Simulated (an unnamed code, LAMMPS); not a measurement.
# Sn in place of Ge at several sites of amorphous Si0.8Ge0.2 (132 atoms), part 2 of 3

Aim: make Sn in place of Ge at several sites of amorphous Si0.8Ge0.2 (132 atoms), relax each, and compare their energies.

unnamed code; Kohn-Sham DFT, PBEsol, PAW (set soft_2), plane waves.

The cell: 106 Si and 26 Ge. The quench rate of 5 K/ps is orders of magnitude faster than experiment. The starting topology of bonds comes from the classical model. The Brillouin zone is sampled at Γ only, in a cell whose shortest periodic width is 14 Å.

So far. Step 2 (Single point at the start): The r.m.s. force at the start is 0.59 eV/Å. Step 3 (Relaxation): The relaxation converged after 17 steps, 8.90 eV below its start, with a largest force component of 0.038 eV/Å.

## Step 4: Single point at the relaxed geometry

The electronic structure is read at the final geometry, in a run of its own.

Input file input.yaml:

```yaml
crystal:
  lattice:
    - [14.0275, 0.0, 0.0]
    - [0.0, 14.0275, 0.0]
    - [0.0, 0.0, 14.0275]
  atoms:
    - { symbol: Si, position: [0.73435, 0.09473, 0.30598] }
    - { symbol: Si, position: [0.56747, 0.60893, 0.66889] }
    - { symbol: Si, position: [0.91742, 0.92737, 0.53135] }
    - { symbol: Si, position: [0.57052, 0.33299, 0.80853] }
    - { symbol: Si, position: [0.4637, 0.45639, 0.27554] }
    - { symbol: Si, position: [0.61203, 0.34461, 0.09285] }
    [... 120 atom lines left out ...]
    - { symbol: Ge, position: [0.30297, 0.3426, 0.48313] }
    - { symbol: Ge, position: [0.15003, 0.02902, 0.58886] }
    - { symbol: Ge, position: [0.04824, 0.07106, 0.32534] }
    - { symbol: Ge, position: [0.0714, 0.32707, 0.28581] }
    - { symbol: Ge, position: [0.05594, 0.53533, 0.37385] }
    - { symbol: Ge, position: [0.66632, 0.37312, 0.3614] }
kpoints:
  mp_grid: { grid: [1, 1, 1] }
hamiltonian:
  xc: pbesol
scf:
  occupations: { method: fermi_dirac, width: 0.025 }
output:
  forces: true
  stress: true
  populations: true
  dos:
    method: { smearing: { sigma: 0.15 } }
    de: 0.1
    projected: { site_lists: { Ge: [Ge], Si: [Si] } }
  eigenvalues: true
  write_density: true
  write_potential: true
  volumetric_format: npy
  elf: true
```

Launch:

```
dft run input.yaml --threads 4 --pin off --max-ram 8192MiB --backend cpu --events-out ev --progress --plain --runs-dir out
```

Numbers of over 12 decimals in the logs are rounded to 6 here.

Log:

```text
[...]
Crystal: 132 atoms, lattice volume = 2760.202 Å³
Basis set: ecut = 420 eV, 54171 PW (Γ), exchange–correlation on 192×192×192 points (8 copies of the dense FFT grid, shifted against one another)
Bands: 526, of which v1, the nominal top of the filled ones, is band 394 counted from 1 (393 counted from 0)
Symmetry: 1 space group operations
[...]
k-points: 1
[...]
SCF iter   1: F=—  HF=-176442.575037 eV  |F-HF|=—  |Δ(HF+E_count)|=         —  Δρ=3.74e-3  dr2=1.40e0  ethr=1.77e-3  ⟨swp⟩=6.0  Hψ=2196  notcnv=0  defer=44
[...]
SCF iter   9: F=-176442.332368 eV  HF=-176442.332368 eV  |F-HF|=2.12e-8  |Δ(HF+E_count)|=   5.45e-7  Δρ=1.10e-6  dr2=9.49e-8  ethr=1.27e-11  ⟨swp⟩=18.0  Hψ=4451  notcnv=0
SCF 1 converged in 9 iterations: F = -176442.332368 eV  dr2 = 9.49e-8
[...]
SCF converged after 9 iterations
Free energy (F): -176442.332368 eV
[...]
Internal energy: -176442.316501 eV  (E = F + TS)
E sigma→0 (E₀):  -176442.324435 eV
Entropy (-TS):   -0.015867 eV (-0.120 meV/atom)
Fermi energy:    6.602678 eV
[...]
--- Forces (eV/Å), atoms counted from 1 ---
  atom   1  Si     0.00101788    -0.01069941    -0.00437683
  atom   2  Si     0.00153814     0.00517505    -0.00624993
  atom   3  Si     0.00043827    -0.00074480     0.00117264
  atom   4  Si    -0.00186636     0.00005808    -0.00444099
  atom   5  Si     0.00466655     0.00465126    -0.00314936
  atom   6  Si     0.00140075     0.00134651     0.00421829
  atom   7  Si    -0.00431312    -0.00261955     0.00275167
  atom   8  Si    -0.00059107     0.01452604     0.00351506
  atom   9  Si     0.00028874    -0.00104798     0.00203751
  atom  10  Si     0.00230490    -0.00492390     0.00003634
  atom  11  Si     0.00288304     0.00059225     0.00119493
  atom  12  Si    -0.00217963     0.00158500     0.00283738
  atom  13  Si    -0.00036322    -0.00101403    -0.00327383
  atom  14  Si     0.00934319    -0.00057474    -0.00922808
[...]
atom 131  Ge    -0.00322726    -0.00425029    -0.00836801
  atom 132  Ge     0.00039510    -0.00421511    -0.00511129
  max |Σ_I F_I| component: 4.77e-5 eV/Å
--- Stress (GPa, compression-positive) ---
       -1.067141       0.362525       0.072599
        0.362525      -1.069876      -0.460981
        0.072599      -0.460981      -2.361233
  P = ⅓ Tr σ = -1.4994 GPa (-14.994 kbar)
--- Band table (eV) ---
[...]
--- Löwdin populations: 132 sites ---
  site symbol       q [e]
     0     Si      3.9252
     1     Si      3.9434
     2     Si      3.9093
[...]
131     Ge     14.0211
  spilling = 0.006667 (of n_electrons = 788.000000)
```

The job ended after 79 s (4 threads of Arm Neoverse V1, shared host; peak memory 3.8 GiB; 5.1 min of CPU time).

Read from the output:

```yaml
free_energy: -176442.3324 eV
free_energy_per_atom: -1336.6843 eV/atom
scf_cycles: 9
pressure: -1.499 GPa
r_m_s_force_component: 0.0055 eV/Å
longest_force: 0.04302 eV/Å
fermi_energy: 6.603 eV
spacing_of_highest_filled_and_lowest_empty_level: 0.1726 eV
levels_partly_filled_by_over_2_per_cent: 2
spilling_of_the_projection: 0.006667
```

Löwdin charges by element and coordination (they lack the spilled electrons, 0.040 e an atom on average):

```
element  coordination  atoms  mean charge (e)  spread    least     most
     Ge           all     26          -0.0295  0.0371   -0.122   0.0528
     Ge             3      1          -0.0518       0  -0.0518  -0.0518
     Ge             4     24           -0.032  0.0344   -0.122   0.0425
     Ge             5      1           0.0528       0   0.0528   0.0528
     Si           all    106           0.0568  0.0234  -0.0257    0.136
     Si             3      1          -0.0257       0  -0.0257  -0.0257
     Si             4     94            0.057  0.0208   0.0166    0.116
     Si             5     11           0.0623  0.0303   0.0189    0.136
```

Density of states as counts of states in windows of 1 eV (from the Fermi level), total and the larger projections:

```
from (eV)  to (eV)  total  Si p  Si s  Ge p  Ge s
      -14      -13    0.0   0.0   0.0   0.0   0.0
      -13      -12    2.7   0.2   1.8   0.1   0.7
      -12      -11   26.2   5.4  14.0   1.4   5.2
      -11      -10   29.5   7.3  15.0   1.6   5.4
      -10       -9   43.9  11.8  22.3   2.7   6.8
       -9       -8   37.5  11.8  18.4   2.6   4.5
       -8       -7   28.7  10.3  12.7   2.3   3.2
       -7       -6   35.6  15.0  14.2   3.2   3.0
       -6       -5   36.5  18.5  11.5   4.1   2.0
       -5       -4   45.0  29.6   6.8   6.9   1.3
       -4       -3   64.7  47.1   5.0  10.9   1.1
       -3       -2   78.3  58.1   4.3  14.0   1.0
       -2       -1   67.7  50.3   2.8  12.7   0.8
       -1        0   31.5  21.2   2.1   6.7   0.7
        0        1   29.9  15.6   5.6   4.4   1.9
        1        2   68.2  34.7  13.4   8.6   3.2
        2        3   83.2  43.6  12.6  10.4   2.4
```

Between -26 and -14 eV lie 260 more states.

The levels nearest the highest filled one (over half full), pooled over k-points and spins:

```
level less the highest filled one (eV)  occupation
                                -0.490           2
                                -0.330           2
                                -0.240           2
                                -0.119        2.00
                               -0.0507        1.99
                                     0        1.94
                                 0.173       0.064
                                 0.243       0.004
                                 0.347           0
                                 0.440           0
                                 0.531           0
                                 0.670           0
```

ELF in the ab plane at fractional z = 0.276, with atoms of Si and Ge within 0.2 Å of it. It is the smooth field of the valence electrons, not physical close to the nuclei.

Ten even steps from '0' (0.01) to '9' (0.94), each cell a mean:
```
4322257887641135556775200002576545764434
3211247999741013699996433346886335875433
6545676555642001478765788768999756653345
6458997333553001466334899856887643211256
5337998556752013689865778766763100000256
6556665455420025789874323467764200000246
5654211110000257766642100244444431000124
1110000000012578987543111234334542000001
0000001222334556786432111244556641000000
1111235666666433444210000124566420000001
4333467544786444566421111122232100123444
7543466344564346887556654444210001356677
7532235678752125644368876676410002564435
7642224688631025764368767898521124775335
8643345666432246898654335776532235787668
5310245554444333455421013444322355654346
4310244422334443333100112222113688863113
4443433100124666542112232110014688874212
4432210000013566531123553200146643467644
7642000000001222100136776433479986577766
8764322223221111001356546788669997544568
6444567767753223335787436999534774211357
4334699645774346645899866787668874100134
4445787433553256533577532223699986422234
```
Columns run along a (14.0 Å), rows up along b (14.0 Å). Atoms in or near the plane, at fractional coordinates: Si at (0.46, 0.46), Si at (0.94, 0.45), Si at (0.20, 0.85), Si at (0.79, 0.94), Si at (0.44, 0.01), Si at (0.51, 0.85), Si at (0.21, 0.02), Si at (0.21, 0.53), Ge at (0.07, 0.33).

Electrostatic potential energy in the ab plane at fractional z = 0.276, with atoms of Si and Ge within 0.2 Å of it. With pseudopotentials it is smooth inside the atoms' cores, unlike the true potential.

Ten even steps from '0' (-46 eV) to '9' (10 eV), each cell a mean:
```
9999998645799998522479999999974114799999
9999998878999999988888999999861002789899
9899985213799999987323789877886457899999
5346873000589999984000488645789999999998
1004887445899999997434788877899999999986
5346899999999999888889999999999999999998
9899999999999998656799999998778999999999
9999999999999998767899999987556899999999
9999999999999887789999999998778999999999
9999999877899765689999999999999999999999
9999986201489876789999999999999999999999
9999986100379999875679998899999999997668
7999998655799998610037887678999999972002
7899999999999999720147887788999999972002
8766789999999998887789998888999999987667
7422368999999866789999999999999988899999
7422368999999754579999999999999988899999
9766789999999877789999999999999754689999
9999999999999999999999999999998510278999
8999999999999999999998878999988754689988
8889999999999999999986214788645788999988
7556899878899999999985103786201589999998
7556886212589998633688767898545789999998
8888985000489997200168999999988788999999
```
Columns run along a (14.0 Å; values clipped at the 3rd and 97th percentile), rows up along b (14.0 Å). Atoms in or near the plane, at fractional coordinates: Si at (0.46, 0.46), Si at (0.94, 0.45), Si at (0.20, 0.85), Si at (0.79, 0.94), Si at (0.44, 0.01), Si at (0.51, 0.85), Si at (0.21, 0.02), Si at (0.21, 0.53), Ge at (0.07, 0.33).

The highest filled and lowest empty levels lie 0.173 eV apart (at Γ alone), but 2 levels are partly filled, by over 2 %, under the smearing. Mean Löwdin charges: Ge -0.03, Si +0.06 e (they miss 0.67 % of the electrons, so they add up to more than the cell's charge). Charges this small depend on the projection, at times even in sign. Within 0.4 eV of the Fermi level the largest share is Si p (61 % of the projected weight).

## Step 5: Sn on a site of Ge, site Ge116

The site has 3 bonded neighbours (Si3) at 2.49 Å on average, by cutoffs that count no bonds between two metal atoms or like ions. The change is made in the relaxed cell and the atoms are relaxed again.

Input file input.yaml:

```yaml
crystal:
  lattice:
    - [14.0275, 0.0, 0.0]
    - [0.0, 14.0275, 0.0]
    - [0.0, 0.0, 14.0275]
  atoms:
    [... atom lines 1 to 112 left out ...]
    - { symbol: Ge, position: [0.29518, 0.98008, 0.51114] }
    - { symbol: Ge, position: [0.11765, 0.51532, 0.63668] }
    - { symbol: Ge, position: [0.53315, 0.16868, 0.7836] }
    - { symbol: Sn, position: [0.58416, 0.99767, 0.09865] }
    - { symbol: Ge, position: [0.25735, 0.73499, 0.87536] }
    - { symbol: Ge, position: [0.65286, 0.3634, 0.54269] }
    - { symbol: Ge, position: [0.50365, 0.22323, 0.13296] }
    [... atom lines 120 to 132 left out ...]
kpoints:
  mp_grid: { grid: [1, 1, 1] }
hamiltonian:
  xc: pbesol
scf:
  occupations: { method: fermi_dirac, width: 0.025 }
output:
  forces: true
  eigenvalues: true
relax:
  f_tol: 0.05
  max_steps: 90
```

Log:

```text
[...]
Crystal: 132 atoms, lattice volume = 2760.202 Å³
Basis set: ecut = 420 eV, 54171 PW (Γ), exchange–correlation on 192×192×192 points (8 copies of the dense FFT grid, shifted against one another)
Bands: 526, of which v1, the nominal top of the filled ones, is band 394 counted from 1 (393 counted from 0)
Symmetry: 1 space group operations
[...]
k-points: 1
[...]
SCF iter   1: F=—  HF=-178138.337486 eV  |F-HF|=—  |Δ(HF+E_count)|=         —  Δρ=3.79e-3  dr2=1.51e0  ethr=1.77e-3  ⟨swp⟩=6.0  Hψ=2203  notcnv=0  defer=47
[...]
SCF iter   6: F=-178138.081575 eV  HF=-178138.081559 eV  |F-HF|=1.63e-5  |Δ(HF+E_count)|=   1.42e-5  Δρ=2.68e-5  dr2=3.09e-5  ethr=7.93e-9  ⟨swp⟩=11.0  Hψ=3135  notcnv=0
SCF 1 converged in 6 iterations: F = -178138.081575 eV  dr2 = 3.09e-5
[...]
relax step   1: F+E_penalty+E_count = -178138.08157540 eV  Δ(F+E_penalty+E_count) = +0.000e0 eV  max|allowed force component| = 1.336e0 eV/Å  Δτ_max = 0.0000 Å  (6 SCF iters, dr2 threshold 6.25e-5 eV, accepted)
[...]
relax step   2: F+E_penalty+E_count = -178138.40493158 eV  Δ(F+E_penalty+E_count) = -3.234e-1 eV  max|allowed force component| = 1.799e-1 eV/Å  Δτ_max = 0.1804 Å  (6 SCF iters, dr2 threshold 1.00e-4 eV, accepted)
[...]
relax step   3: F+E_penalty+E_count = -178138.43096820 eV  Δ(F+E_penalty+E_count) = -2.604e-2 eV  max|allowed force component| = 1.194e-1 eV/Å  Δτ_max = 0.0584 Å  (6 SCF iters, accepted)
[...]
relax step   4: F+E_penalty+E_count = -178138.44232192 eV  Δ(F+E_penalty+E_count) = -1.135e-2 eV  max|allowed force component| = 2.652e-2 eV/Å  Δτ_max = 0.0452 Å  (6 SCF iters, accepted)
SCF converged after 6 iterations
Free energy (F): -178138.442322 eV
[...]
Internal energy: -178138.429172 eV  (E = F + TS)
E sigma→0 (E₀):  -178138.435747 eV
Entropy (-TS):   -0.013149 eV (-0.100 meV/atom)
Fermi energy:    6.645850 eV
[...]
--- Forces (eV/Å), atoms counted from 1 ---
  atom   1  Si    -0.00401680    -0.00732369    -0.01191237
  atom   2  Si    -0.00036553     0.00216337     0.00016397
  atom   3  Si     0.00393050    -0.00262916     0.00148597
  atom   4  Si    -0.00119054    -0.00006503    -0.00119416
  atom   5  Si     0.00530775     0.00149105    -0.00263936
  atom   6  Si    -0.00297776     0.00524502     0.00179965
  atom   7  Si    -0.00991211    -0.00154404    -0.00557471
  atom   8  Si     0.00126977    -0.00142085     0.00024940
  atom   9  Si     0.01157115     0.01540146    -0.00862447
  atom  10  Si     0.00597585    -0.00878939     0.00856734
  atom  11  Si     0.00430654     0.00176279    -0.00176803
  atom  12  Si    -0.00237989     0.00528242     0.00215675
  atom  13  Si     0.00077920    -0.00096363     0.00228974
  atom  14  Si    -0.01020801    -0.00302743     0.00584593
[...]
atom 131  Ge    -0.00453286    -0.00022861     0.00346187
  atom 132  Ge     0.00232893    -0.00169464    -0.00104162
  max |Σ_I F_I| component: 2.79e-5 eV/Å
--- Band table (eV) ---
[...]
--- Relaxed structure (4 steps of the walk, 4 accepted, 0 SCFs on fresh bases) ---
  F+E_penalty+E_count = -178138.44232192 eV   max|allowed force component| = 2.652e-2 eV/Å
  atoms:
    - { symbol: Si, position: [0.733831, 0.094985, 0.305920] }
    - { symbol: Si, position: [0.567087, 0.609814, 0.668646] }
    - { symbol: Si, position: [0.917680, 0.927299, 0.530411] }
    - { symbol: Si, position: [0.571084, 0.333162, 0.808105] }
[...]
- { symbol: Ge, position: [0.666043, 0.375021, 0.362834] }
```

Elapsed: 3.3 min, on 4 threads; peak memory 3.9 GiB.

The relaxation converged after 4 steps, 0.361 eV below its start, with a largest force component of 0.027 eV/Å.

Local excerpt of 10 atoms (numbers count through the whole input) about the Sn atom, after relaxation; x, y, z are measured from there.

```
 atom      x      y      z  distance (Å)  bonds
Sn116   0.00   0.00   0.00          0.00      3
 Si49   1.36   0.56  -2.11          2.57      4
 Si19  -1.96   1.44  -1.01          2.63      4
 Si23  -0.33   1.78   2.13          2.80      5
  Si7  -1.38  -2.62  -0.07          2.96      4
 Si86  -2.13   0.25   2.31          3.15      4
 Si93  -1.28  -2.00   2.22          3.25      4
 Si69   0.45  -2.82  -1.67          3.30      4
 Si63   2.41  -1.49  -1.96          3.45      4
Ge119  -1.28   3.23   0.41          3.50      4
```

The column of bonds counts only the pairs Si-Si within 2.83 Å, Si-Ge within 2.83 Å, Si-Sn within 2.92 Å, Ge-Ge within 2.98 Å; other neighbours, such as metal atoms beside each other in a compound, aren't counted, and periodic images can show an atom twice.

The largest move is 0.21 Å, by Sn116.

## Step 6: Sn on a site of Ge, site Ge125

The site has 5 bonded neighbours (Si3Ge2) at 2.55 Å on average. 

Input and log are left out; they have the form of those shown for this kind of step.

Run time: 3.2 min. Hardware: 4 threads of Arm Neoverse V1, shared host; peak memory 3.9 GiB; 13 min of CPU time.

The relaxation converged after 4 steps, 0.388 eV below its start, with a largest force component of 0.039 eV/Å.

## Step 7: Sn on a site of Ge, site Ge109

The site has 4 bonded neighbours (Si3Ge) at 2.49 Å on average. 

Input and log are left out; they have the form of those shown for this kind of step.

Run time: 3.2 min. Hardware: 4 threads of Arm Neoverse V1, shared host; peak memory 3.9 GiB; 13 min of CPU time.

The relaxation converged after 4 steps, 0.386 eV below its start, with a largest force component of 0.046 eV/Å.

(Continued in part 3 of 3.)

[Logs are printed without paths, hosts, clocks, repeated set-up lines and the standing remarks that a program may print on its own settings, such as how far it seeks lower states.]

[Hosts, paths, dates, database ids (printed as entryN), source tags and the programs' standing remarks are cut or masked in the printed files.]
